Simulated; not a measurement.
## Zr2CO2 MXene bilayer (AA) in a perpendicular field

What dipole does a perpendicular field induce in the Zr2CO2 MXene bilayer (AA), and does the gap follow? A positive field points along +c.

Method: plane-wave DFT, LDA, built-in PAW, in the first sound run; inputs show where later runs differ.

## (1) The starting structure

The cell holds 10 atoms: 4 O, 4 Zr and 2 C. Cell: a = 3.289 Å, b = 3.289 Å, c = 56.606 Å, α = 90.0°, β = 90.0°, γ = 120.0°. Regions: layer 1: Zr2CO2 MXene, 5 atoms (2 O, 2 Zr and 1 C); layer 2: Zr2CO2 MXene, 5 atoms (2 O, 2 Zr and 1 C). Vacuum lies along c.

## (2) Relaxing the slab

The starting cell is a guess, so the in-plane lattice and the atoms are relaxed first, with the slab cut off from its images along the normal.

Contents of input.yaml:

```yaml
crystal:
  lattice:
    - [3.289, 0.0, 0.0]
    - [-1.6445, 2.848357553, 0.0]
    - [0.0, 0.0, 56.6058935935]
  atoms:
    - { symbol: O, position: [0.3333333333, 0.6666666667, 0.3868855098] }
    - { symbol: Zr, position: [0.6666666667, 0.3333333333, 0.4077088119] }
    - { symbol: C, position: [0.0, 0.0, 0.4306349013] }
    - { symbol: Zr, position: [0.3333333333, 0.6666666667, 0.4535609906] }
    - { symbol: O, position: [0.6666666667, 0.3333333333, 0.4743842927] }
    - { symbol: O, position: [0.3333333333, 0.6666666667, 0.5256157073] }
    - { symbol: Zr, position: [0.6666666667, 0.3333333333, 0.5464390094] }
    - { symbol: C, position: [0.0, 0.0, 0.5693650987] }
    - { symbol: Zr, position: [0.3333333333, 0.6666666667, 0.5922911881] }
    - { symbol: O, position: [0.6666666667, 0.3333333333, 0.6131144902] }
  periodic: [true, true, false]
kpoints:
  mp_grid: { grid: [12, 12, 1] }
hamiltonian:
  xc: lda
scf:
  occupations: { method: fermi_dirac, width: 0.05 }
  convergence: { dr2_threshold: 1.0e-09 }
relax:
  f_tol: 0.004
  max_steps: 90
  cell: {}
output:
  write_potential: true
  write_density: true
  volumetric_format: npy
```

Command:

```
$ dft run input.yaml --threads 4 --pin off --max-ram 6144MiB --backend cpu --events-out ev --progress --plain --runs-dir out
```

Numbers of over 12 decimals in the logs are rounded to 6 here.

The program printed:

```text
Warning: relax.cell: scf.convergence.dr2_threshold = 1e-9 eV is looser than the 1.92267470491e-10 eV advised for a relaxation that steers and ends on the stress (1e-10 eV for each atom of the cell: 10, times the square of relax.cell.stress_2d_tol = 0.05 N/m over 22.8 Å (the atoms' height at the walk's start and 5 Å past either face), 2.192e-2 GPa, over a crystal's default 0.05). What an SCF threshold leaves in a stress goes as its square root, and in the free energy as the threshold itself, and one threshold admits the most on a small cell: [figures from the program's tests cut] Set scf.convergence.dr2_threshold to 1.92267470491e-10 eV or tighter. [rest of the remark cut]
Engine: dft, x86_64-unknown-linux-gnu
Pseudopotentials: kind: paw
Pseudopotential: O, paw, valence charge 6, recommended cutoff 420 eV (normal), O.paw
Pseudopotential: Zr, paw, valence charge 12, recommended cutoff 420 eV (normal), Zr.paw
Pseudopotential: C, paw, valence charge 4, recommended cutoff 420 eV (normal), C.paw
Functional definition: SPW92
  exchange = slater_x
  correlation = pw_c
Crystal: 10 atoms, lattice volume = 530.298 Å³
Basis set: ecut = 420 eV, 10533 PW (Γ)
Bands: 50, of which v1, the nominal top of the filled ones, is band 40 counted from 1 (39 counted from 0)
Symmetry: 12 space group operations
Space group: P-3m1 (ITA 164), of the structure as read, at distance tolerance 8.1e-5 Å
k-points: 19 of 144
Non-local potential: O, projectors of the file, l = 0: 2, l = 1: 2, l = 2: 1
Non-local potential: Zr, projectors of the file, l = 0: 3, l = 1: 2, l = 2: 2, l = 3: 2
Non-local potential: C, projectors of the file, l = 0: 2, l = 1: 2, l = 2: 1
PAW form: soft (Blöchl's): semilocal exchange-correlation on the pseudo side does not see the compensation charge
PAW frozen core: O, regenerated for the run's functional, and the local potential with it (the file was generated under x = pbe(κ = 0.804, μ = 0.219515), c = pbe(β = 0.066725))
PAW frozen core: Zr, regenerated for the run's functional, and the local potential with it (the file was generated under x = pbe(κ = 0.804, μ = 0.219515), c = pbe(β = 0.066725))
PAW frozen core: C, regenerated for the run's functional, and the local potential with it (the file was generated under x = pbe(κ = 0.804, μ = 0.219515), c = pbe(β = 0.066725))
PAW one-centre angular grid: O, 110 points (default); XC on 64 Gauss nodes
PAW one-centre angular grid: Zr, 590 points (default); XC on 64 Gauss nodes
PAW one-centre angular grid: C, 110 points (default); XC on 64 Gauss nodes
Initial density: superposition of atomic densities (neutral atoms: chi_scale 0, normalization atom), corrected by the library's trained network
Initial wavefunctions: pseudopotential atomic-orbital guess
Functional: x = slater, c = lda
SCF iter   1: F=—  HF=-19027.082920 eV  |F-HF|=—  |Δ(HF+E_count)|=         —  Δρ=6.38e-3  dr2=2.06e-1  ethr=1.77e-3  ⟨swp⟩=10.5  Hψ=5994  notcnv=0  defer=29
preconditioner: auto → Resta (q_TF=auto, 1.991 Å⁻¹)  ε∞=2.6  [insulator: Δε(μ)=0.594 eV  Ē_g=8.782 eV  σ=0.050 eV  W_gap=0.99  n_scr=34 (ndim 8)  ℏωp=11.2 eV  f_vac=0.726  D(μ)=0.01/eV (n_scr^D=0)  ε∞_Penn≈2.6  vacuum switching on, ρ_ref=5.6e-3 e/Å³]
SCF iter   2: F=—  HF=-19027.076925 eV  |F-HF|=—  |Δ(HF+E_count)|=   5.99e-3  Δρ=5.39e-3  dr2=2.22e-1  ethr=2.58e-4  ⟨swp⟩=3.1  Hψ=2040  notcnv=0  defer=74
SCF iter   3: F=—  HF=-19027.045375 eV  |F-HF|=—  |Δ(HF+E_count)|=   3.16e-2  Δρ=1.55e-3  dr2=8.49e-3  ethr=2.58e-4  ⟨swp⟩=2.4  Hψ=1538  notcnv=0  defer=74
SCF iter   4: F=—  HF=-19027.044437 eV  |F-HF|=—  |Δ(HF+E_count)|=   9.38e-4  Δρ=3.97e-4  dr2=2.39e-3  ethr=1.06e-5  ⟨swp⟩=3.5  Hψ=2089  notcnv=0  defer=74
SCF iter   5: F=—  HF=-19027.044357 eV  |F-HF|=—  |Δ(HF+E_count)|=   7.95e-5  Δρ=2.74e-4  dr2=1.26e-3  ethr=2.98e-6  ⟨swp⟩=2.8  Hψ=1520  notcnv=0  defer=74
SCF iter   6: F=—  HF=-19027.044304 eV  |F-HF|=—  |Δ(HF+E_count)|=   5.33e-5  Δρ=1.33e-4  dr2=1.25e-4  ethr=1.58e-6  ⟨swp⟩=2.9  Hψ=1338  notcnv=0  defer=74
SCF iter   7: F=—  HF=-19027.044306 eV  |F-HF|=—  |Δ(HF+E_count)|=   1.86e-6  Δρ=4.68e-5  dr2=1.44e-5  ethr=1.57e-7  ⟨swp⟩=3.6  Hψ=1985  notcnv=0  defer=74
SCF iter   8: F=—  HF=-19027.044309 eV  |F-HF|=—  |Δ(HF+E_count)|=   3.11e-6  Δρ=2.14e-5  dr2=2.84e-6  ethr=1.81e-8  ⟨swp⟩=2.8  Hψ=1565  notcnv=0  defer=74
SCF iter   9: F=—  HF=-19027.044340 eV  |F-HF|=—  |Δ(HF+E_count)|=   3.13e-5  Δρ=7.63e-6  dr2=4.52e-7  ethr=3.55e-9  ⟨swp⟩=3.4  Hψ=1908  notcnv=0  defer=74
SCF iter  10: F=—  HF=-19027.044341 eV  |F-HF|=—  |Δ(HF+E_count)|=   1.79e-7  Δρ=2.51e-6  dr2=3.76e-8  ethr=5.65e-10  ⟨swp⟩=3.4  Hψ=1919  notcnv=0  defer=74
SCF iter  11: F=—  HF=-19027.044341 eV  |F-HF|=—  |Δ(HF+E_count)|=   3.77e-8  Δρ=3.29e-6  dr2=7.59e-8  ethr=4.71e-11  ⟨swp⟩=3.5  Hψ=2121  notcnv=0  defer=74
SCF iter  12: F=—  HF=-19027.044341 eV  |F-HF|=—  |Δ(HF+E_count)|=   8.68e-9  Δρ=1.55e-6  dr2=1.72e-8  ethr=4.71e-11  ⟨swp⟩=2.5  Hψ=1415  notcnv=0  defer=74
SCF iter  13: F=—  HF=-19027.044341 eV  |F-HF|=—  |Δ(HF+E_count)|=   1.85e-9  Δρ=4.42e-7  dr2=1.31e-9  ethr=2.14e-11  ⟨swp⟩=3.1  Hψ=1510  notcnv=0  defer=74
SCF iter  14: F=-19027.044341 eV  HF=-19027.044341 eV  |F-HF|=5.20e-10  |Δ(HF+E_count)|=  1.49e-10  Δρ=9.52e-8  dr2=2.53e-10  ethr=1.25e-12  ⟨swp⟩=11.9  Hψ=7390  notcnv=0
SCF 1 converged in 14 iterations: F = -19027.044341 eV  dr2 = 2.53e-10
  greatest PAW one-centre occupation: 0.997 electrons in one spin orbital (limit 2), on the Zr atom at site 8 (counted from 0), in its partial waves of l = 0
relax step   1: F+E_penalty+E_count = -19027.04434059 eV  Δ(F+E_penalty+E_count) = +0.000e0 eV  max|allowed force component| = 5.005e0 eV/Å  Δτ_max = 0.0000 Å  P = -18.132 N/m  Ω = 530.298 Å³  fix = [c, alpha, beta]  reactions: c -0.000 N/m  (14 SCF iters, accepted)
Crystal: 10 atoms, lattice volume = 523.106 Å³
Basis set: ecut = 420 eV, 10449 PW (Γ)
Initial density: handed on by an earlier stage of this run
Initial wavefunctions: those handed on with the density
iter 1 solved again at ethr=2.65e-3 eV; its pass at ethr=3.10e-3 eV (dr2=2.12e0 eV) is discarded
SCF iter   1: F=—  HF=-19029.766300 eV  |F-HF|=—  |Δ(HF+E_count)|=         —  Δρ=1.80e-2  dr2=2.15e0  ethr=2.65e-3  ⟨swp⟩=1.6  Hψ=6701  notcnv=0
preconditioner: auto → Resta (q_TF=auto, 1.995 Å⁻¹)  ε∞=2.4  [insulator: Δε(μ)=0.662 eV  Ē_g=9.676 eV  σ=0.050 eV  W_gap=1.00  n_scr=34 (ndim 8)  ℏωp=11.2 eV  f_vac=0.722  D(μ)=0.00/eV (n_scr^D=0)  ε∞_Penn≈2.4  vacuum switching on, ρ_ref=6.8e-3 e/Å³]
SCF iter   2: F=—  HF=-19029.089262 eV  |F-HF|=—  |Δ(HF+E_count)|=   6.77e-1  Δρ=6.64e-3  dr2=4.61e-1  ethr=2.65e-3  ⟨swp⟩=3.2  Hψ=2037  notcnv=0  defer=2
[...]
relax step  11: F+E_penalty+E_count = -19029.85633578 eV  Δ(F+E_penalty+E_count) = -1.063e-2 eV  max|allowed force component| = 2.050e-1 eV/Å  Δτ_max = 0.0462 Å  P = +0.399 N/m  Ω = 535.765 Å³  energy of the carried Pulay correction = -5.013e-3 eV  fix = [c, alpha, beta]  reactions: c +0.000 N/m  (12 SCF iters, accepted)
relax step  12: F+E_penalty+E_count = -19029.85843379 eV  Δ(F+E_penalty+E_count) = -2.098e-3 eV  max|allowed force component| = 9.064e-3 eV/Å  Δτ_max = 0.0255 Å  P = +0.011 N/m  Ω = 537.775 Å³  energy of the carried Pulay correction = -6.843e-3 eV  fix = [c, alpha, beta]  reactions: c +0.000 N/m  (11 SCF iters, accepted)
relax step  13: F+E_penalty+E_count = -19029.85842055 eV  Δ(F+E_penalty+E_count) = +1.324e-5 eV  max|allowed force component| = 4.869e-3 eV/Å  Δτ_max = 0.0004 Å  P = +0.008 N/m  Ω = 537.796 Å³  energy of the carried Pulay correction = -6.862e-3 eV  fix = [c, alpha, beta]  reactions: c +0.000 N/m  (7 SCF iters, accepted)
relax step  14: F+E_penalty+E_count = -19029.85839095 eV  Δ(F+E_penalty+E_count) = +2.959e-5 eV  max|allowed force component| = 1.730e-4 eV/Å  Δτ_max = 0.0007 Å  P = +0.000 N/m  Ω = 537.832 Å³  energy of the carried Pulay correction = -6.894e-3 eV  fix = [c, alpha, beta]  reactions: c +0.000 N/m  (7 SCF iters, accepted)
relax step  15: F+E_penalty+E_count = -19029.86612208 eV  Δ(F+E_penalty+E_count) = -7.731e-3 eV  max|allowed force component| = 7.220e-4 eV/Å  Δτ_max = 0.0000 Å  P = +0.155 N/m  Ω = 537.832 Å³  fix = [c, alpha, beta]  reactions: c +0.000 N/m  stress off target by 1.55e-1 N/m on what of the cell is left free  SCF on the basis re-selected at this cell (its energy is not comparable with the rows above)  (7 SCF iters)
relax step  16: F+E_penalty+E_count = -19029.86590593 eV  Δ(F+E_penalty+E_count) = +2.161e-4 eV  max|allowed force component| = 2.304e-3 eV/Å  Δτ_max = 0.0014 Å  P = +0.008 N/m  Ω = 538.093 Å³  energy of the carried Pulay correction = -2.394e-4 eV  fix = [c, alpha, beta]  reactions: c +0.000 N/m  (8 SCF iters, accepted)
iter 1 solved again at ethr=4.36e-8 eV; its pass at ethr=3.10e-3 eV (dr2=3.49e-5 eV) is discarded
SCF iter   1: F=—  HF=-19029.865773 eV  |F-HF|=—  |Δ(HF+E_count)|=         —  Δρ=1.57e-5  dr2=3.25e-8  ethr=4.36e-8  ⟨swp⟩=7.2  Hψ=10978  notcnv=0
preconditioner: auto → Resta (q_TF=auto, 1.986 Å⁻¹)  ε∞=1.7  [insulator: Δε(μ)=0.814 eV  Ē_g=16.502 eV  σ=0.050 eV  W_gap=1.00  n_scr=34 (ndim 8)  ℏωp=13.6 eV  f_vac=0.763  D(μ)=0.00/eV (n_scr^D=0)  ε∞_Penn≈1.7  vacuum switching on, ρ_ref=2.0e-2 e/Å³]
SCF iter   2: F=—  HF=-19029.865992 eV  |F-HF|=—  |Δ(HF+E_count)|=   2.20e-4  Δρ=7.85e-6  dr2=1.15e-8  ethr=4.07e-11  ⟨swp⟩=5.4  Hψ=3505  notcnv=0
SCF iter   3: F=—  HF=-19029.866087 eV  |F-HF|=—  |Δ(HF+E_count)|=   9.47e-5  Δρ=3.15e-6  dr2=1.10e-8  ethr=1.44e-11  ⟨swp⟩=3.7  Hψ=1825  notcnv=0
SCF iter   4: F=—  HF=-19029.866124 eV  |F-HF|=—  |Δ(HF+E_count)|=   3.68e-5  Δρ=5.76e-7  dr2=8.57e-9  ethr=1.38e-11  ⟨swp⟩=2.6  Hψ=1535  notcnv=0
SCF iter   5: F=-19029.866126 eV  HF=-19029.866126 eV  |F-HF|=3.06e-7  |Δ(HF+E_count)|=   1.80e-6  Δρ=1.40e-7  dr2=5.46e-11  ethr=1.25e-12  ⟨swp⟩=16.0  Hψ=8585  notcnv=0
SCF 17 converged in 5 iterations: F = -19029.866126 eV  dr2 = 5.46e-11
relax step  17: F+E_penalty+E_count = -19029.86612601 eV  Δ(F+E_penalty+E_count) = -2.201e-4 eV  max|allowed force component| = 2.351e-3 eV/Å  Δτ_max = 0.0000 Å  P = +0.009 N/m  Ω = 538.093 Å³  fix = [c, alpha, beta]  reactions: c +0.000 N/m  stress off target by 9.37e-3 N/m on what of the cell is left free  SCF on the basis re-selected at this cell (its energy is not comparable with the rows above)  (5 SCF iters)
basis re-selected at this cell: Δ(F+E_penalty+E_count) = -2.201e-4 eV, ΔP = +0.002 N/m vs the last step (what re-selecting the basis moved, of the pressure what is left beyond the Pulay correction that the steps carried, after the strain that the cell walked since its last selection, with what the two solves' SCF thresholds leave and, on support functions, any second-order correction that the steps lacked; it is no m [...]
WARN: The output density's exchange-correlation potential varies sharply where the density is thin. Do not read a vacuum level from v_tot or v_xc, or from such a field of the output density. On a cell that repeats whose density bears no net charge and no dipole along the vacuum's axis use v_es (v_loc + v_h of the components); under efield.dipole_correction with no amplitude use v_es + v_field, which holds any externa [...]
SCF converged after 5 iterations
Free energy (F): -19029.866126 eV
Harris-Foulkes:  -19029.866126 eV  (|F-HF|=3.06e-7)
Internal energy: -19029.866111 eV  (E = F + TS)
E sigma→0 (E₀):  -19029.866118 eV
Entropy (-TS):   -0.000015 eV (-0.002 meV/atom)
Fermi energy:    -5.058084 eV
--- Per-component energies (eV) ---
  E_band       = -1780.011063
  E_kinetic    = 2224.530457
  E_local      = -625489.584441  (includes V_loc(G=0)·N_el)
  E_nonlocal   = 577.970374
  E_hartree    = 311331.499681
  E_xc         = -1036.400179
  E_vxc        = -1265.767574  (∫ρ·V_xc dr)
  E_paw        = -12164.127993  (= ΣΔE_a)
  E_vpaw       = -490.170993  (= ΣTr[D̂ρ^β])
  E_aug_tail   = 0.010120  (compensation charges beyond the density's cutoff)
  E_ewald      = 305524.240915
  E_core_change = 1.994955  (= ΣΔE_core)
  E_smearing   = -0.000015  (= −TS)
  E_closure    = 0.000000  (closes the sum)
  Σ components = -19029.866126   (vs F -19029.866126, Δ=0.00e0)
--- Forces (eV/Å), atoms counted from 1 ---
  atom   1  O     -0.00000000     0.00000000     0.00074140
  atom   2  Zr     0.00000000     0.00000000     0.00080967
  atom   3  C      0.00000000     0.00000000     0.00104401
  atom   4  Zr     0.00000000    -0.00000000    -0.00209033
  atom   5  O     -0.00000000    -0.00000000    -0.00235084
  atom   6  O      0.00000000     0.00000000     0.00235084
  atom   7  Zr     0.00000000     0.00000000     0.00209033
  atom   8  C      0.00000000    -0.00000000    -0.00104401
  atom   9  Zr     0.00000000    -0.00000000    -0.00080967
  atom  10  O      0.00000000    -0.00000000    -0.00074140
  max |Σ_I F_I| component: 9.25e-18 eV/Å
--- 2D stress c σ (N/m, compression-positive) ---
        0.009373       0.000000      -0.000000
        0.000000       0.009373       0.000000
       -0.000000       0.000000       0.000000
  P = ½ c Tr σ = 0.0094 N/m
--- Band table (eV; the first three rows and the last of 19) ---
  k-point 0: bands = [... 36 lower, -5.4816, -5.4816, -5.4583, -5.4583, -3.8067, -3.8067, -3.5917, -3.5917, ... 6 higher]
  k-point 1: bands = [... 36 lower, -5.9630, -5.8462, -5.8369, -5.6368, -3.6981, -3.6409, -3.5158, -3.2004, ... 6 higher]
  k-point 2: bands = [... 36 lower, -6.3669, -6.2904, -6.2145, -6.0777, -3.9773, -3.8252, -2.9668, -2.8431, ... 6 higher]
  k-point 18: bands = [... 36 lower, -7.7260, -7.6761, -7.5519, -7.5519, -3.6175, -3.4319, -2.5292, -2.5292, ... 6 higher]
  the weakly bound empty levels are not read free of the cell's end (no_gap_told)
--- Relaxed structure (15 steps of the walk, 13 accepted, 2 SCFs on fresh bases) ---
  F+E_penalty+E_count = -19029.86612601 eV   max|allowed force component| = 2.351e-3 eV/Å   (the final SCF, on the basis selected at the relaxed cell)
  cell:  # Å, volume = 538.0928 Å³
    - [3.313084, 0, 0]
    - [-1.656542, 2.869215, 0]
    - [0, 0, 56.6058935935]
  atoms:
    - { symbol: O, position: [0.333333, 0.666667, 0.407855] }
    - { symbol: Zr, position: [0.666667, 0.333333, 0.423221] }
    - { symbol: C, position: [1.074082538595902e-17, 0, 0.447499] }
    - { symbol: Zr, position: [0.333333, 0.666667, 0.471806] }
    - { symbol: O, position: [0.666667, 0.333333, 0.486379] }
    - { symbol: O, position: [0.333333, 0.666667, 0.513621] }
    - { symbol: Zr, position: [0.666667, 0.333333, 0.528194] }
    - { symbol: C, position: [-1.074082538595901e-17, 0, 0.552501] }
    - { symbol: Zr, position: [0.333333, 0.666667, 0.576779] }
    - { symbol: O, position: [0.666667, 0.333333, 0.592145] }
```

The job ended after 2 min (4 threads of AMD EPYC 9R14 (Zen 4), shared host; peak memory 1.4 GiB).

Relaxation path:

```
step  energy less that of the first step (eV)  largest force component (eV/Å)  volume (Å³)
   1                                   0.0000                          5.0050       530.30
   2                                  -1.9360                          2.5800       523.11
   3                                  -2.2909                          0.2929       538.81
   4                                  -2.4665                          0.2651       522.36
   5                                  -2.5356                          0.0830       519.71
   6                                  -2.6116                          0.1822       519.89
   7                                  -2.6930                          0.3089       520.98
   8                                  -2.8014                          0.1003       531.20
   9                                  -2.5754                          1.4427       539.20
  10                                  -2.7602                          0.4639       546.28
  11                                  -2.8120                          0.2050       535.76
  12                                  -2.8141                          0.0091       537.78
  13                                  -2.8141                          0.0049       537.80
  14                                  -2.8141                          0.0002       537.83
 15*                                  -2.8218                          0.0007       537.83
  16                                  -2.8216                          0.0023       538.09
 17*                                  -2.8218                          0.0024       538.09
```

Relaxation steps marked * repeat the geometry before them on a plane-wave basis chosen anew for their cell, so energy and pressure can jump there. Relaxation steps 9, 10 were tried and not accepted.

Forces are held to the 12 operations that the run works with; a distortion that breaks them can't arise in this run.

```
cell as run  before  after  change
      a (Å)   3.289  3.313  +0.7 %
      b (Å)   3.289  3.313  +0.7 %
```

The atoms that moved most (Å, along periodic axes as changes of fractional coordinates times the final cell, across vacuum about the mean position):

```
atom     dx     dy      dz  length
  O1  0.000  0.000   1.187   1.187
 O10  0.000  0.000  -1.187   1.187
 Zr4  0.000  0.000   1.033   1.033
 Zr7  0.000  0.000  -1.033   1.033
  C8  0.000  0.000  -0.955   0.955
  C3  0.000  0.000   0.955   0.955
 Zr9  0.000  0.000  -0.878   0.878
 Zr2  0.000  0.000   0.878   0.878
```

The lattice constant a goes from 3.289 to 3.313 Å.

[end of part 1 of 4]

[Logs are printed without paths, hosts, clocks, repeated set-up lines and the standing remarks that a program may print on its own settings, such as how far it seeks lower states.]

[Hosts, paths, dates, database ids (printed as entryN), source tags and the programs' standing remarks are cut or masked in the printed files.]

[Maps of the electrostatic potential energy from the program leave out the sawtooth potential of an applied field or a dipole correction, so their vacuum need not be flat; planar profiles and work functions include it.]
